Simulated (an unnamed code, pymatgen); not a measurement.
## Indexing a powder pattern

The list is the powder pattern of one crystalline phase, taken with Co Kα (mean) X-rays, λ = 1.79026 Å. Its formula is Ba3V.

The pattern is calculated, not measured: kinematic powder X-ray diffraction, neutral independent atoms without anomalous dispersion, Lorentz-polarisation factor of an unpolarised beam without monochromator (pymatgen; isotropic B of 0.68 Å² (Ba) and 0.64 Å² (V)). Listed are lines of intensity 1 or more between 0° and 75°.

```
2θ (°)      I
22.930   14.6
26.100    4.2
30.227   24.8
34.927   23.0
35.014  100.0
40.353    4.1
44.118    2.1
46.045    1.2
46.849   14.4
49.529    2.2
53.693   17.9
54.412    3.4
55.893    1.3
59.071    1.1
59.130    1.5
62.692   17.4
62.861    2.6
65.670   19.0
65.724   13.9
71.992    3.0
73.769    2.4
73.976    3.2
```

Find the lattice, the cell and the symmetry.

A cell with hexagonal axes accounts for every line: 1/d² = 4(h² + hk + k²)/(3a²) + l²/c². Least squares over the listed lines gives 4/(3a²) = 0.021211 and 1/c² = 0.028100 Å⁻².

| 2θ (°) | 1/d² obs | hkl | 1/d² calc |
| --- | --- | --- | --- |
| 22.930 | 0.04931 | 101 | 0.04931 |
| 26.100 | 0.06363 | 110 | 0.06363 |
| 30.227 | 0.08484 | 200 | 0.08484 |
| 34.927 | 0.11240 | 002 | 0.11240 |
| 35.014 | 0.11294 | 201 | 0.11294 |
| 40.353 | 0.14847 | 210 | 0.14847 |
| 44.118 | 0.17603 | 112 | 0.17603 |
| 46.045 | 0.19089 | 300 | 0.19089 |
| 46.849 | 0.19724 | 202 | 0.19724 |
| 49.529 | 0.21899 | 301 | 0.21899 |
| 53.693 | 0.25453 | 220 | 0.25453 |
| 54.412 | 0.26087 | 212 | 0.26087 |
| 55.893 | 0.27411 | 103 | 0.27411 |
| 59.071 | 0.30329 | 302 | 0.30329 |
| 59.130 | 0.30384 | 311 | 0.30384 |
| 62.692 | 0.33774 | 203 | 0.33774 |
| 62.861 | 0.33937 | 400 | 0.33937 |
| 65.670 | 0.36693 | 222 | 0.36692 |
| 65.724 | 0.36746 | 401 | 0.36747 |
| 71.992 | 0.43110 | 321 | 0.43110 |
| 73.769 | 0.44960 | 004 | 0.44959 |
| 73.976 | 0.45176 | 402 | 0.45177 |

Cell: a = 7.9285 Å, c = 5.9655 Å; volume 324.8 Å³.

In the true structure no condition holds for general hkl: the lattice is primitive. Further conditions: hhl: l=2n (conditions on zones mark glide planes, those on rows screw axes). Absences alone leave P31c, P-31c, P6_3mc, P-62c and P6_3/mmc; intensities must choose among them.

In the model, 2 formula units of Ba3V fill the cell, 40.6 Å³ a site, density 4.73 g/cm³.

Structure used (Ba3V, P6_3/mmc (no. 194)):

| site | atom | x | y | z |
| --- | --- | --- | --- | --- |
| 6h | Ba | 0.1763 | 0.3527 | 1/4 |
| 2d | V | 1/3 | 2/3 | 3/4 |

A made-up structure: cell and coordinates come from a PBEsol relaxation of a made-up starting structure.

Run times and hardware (Ba3V), all on 4 threads of Arm Neoverse V2, shared host:

| program | run | level | atoms | k-mesh | cutoff | wall time |
| --- | --- | --- | --- | --- | --- | --- |
| pymatgen | X-ray powder pattern | – | – | – | – | 1.2 s |
| unnamed code | cell relaxation | PBEsol, spin-polarised | 8 | 4×4×5 | 420 eV | 61 s |

[Logs are printed without paths, hosts, clocks, repeated set-up lines and the standing remarks that a program may print on its own settings, such as how far it seeks lower states.]

[A formula made up here can match a known compound.]
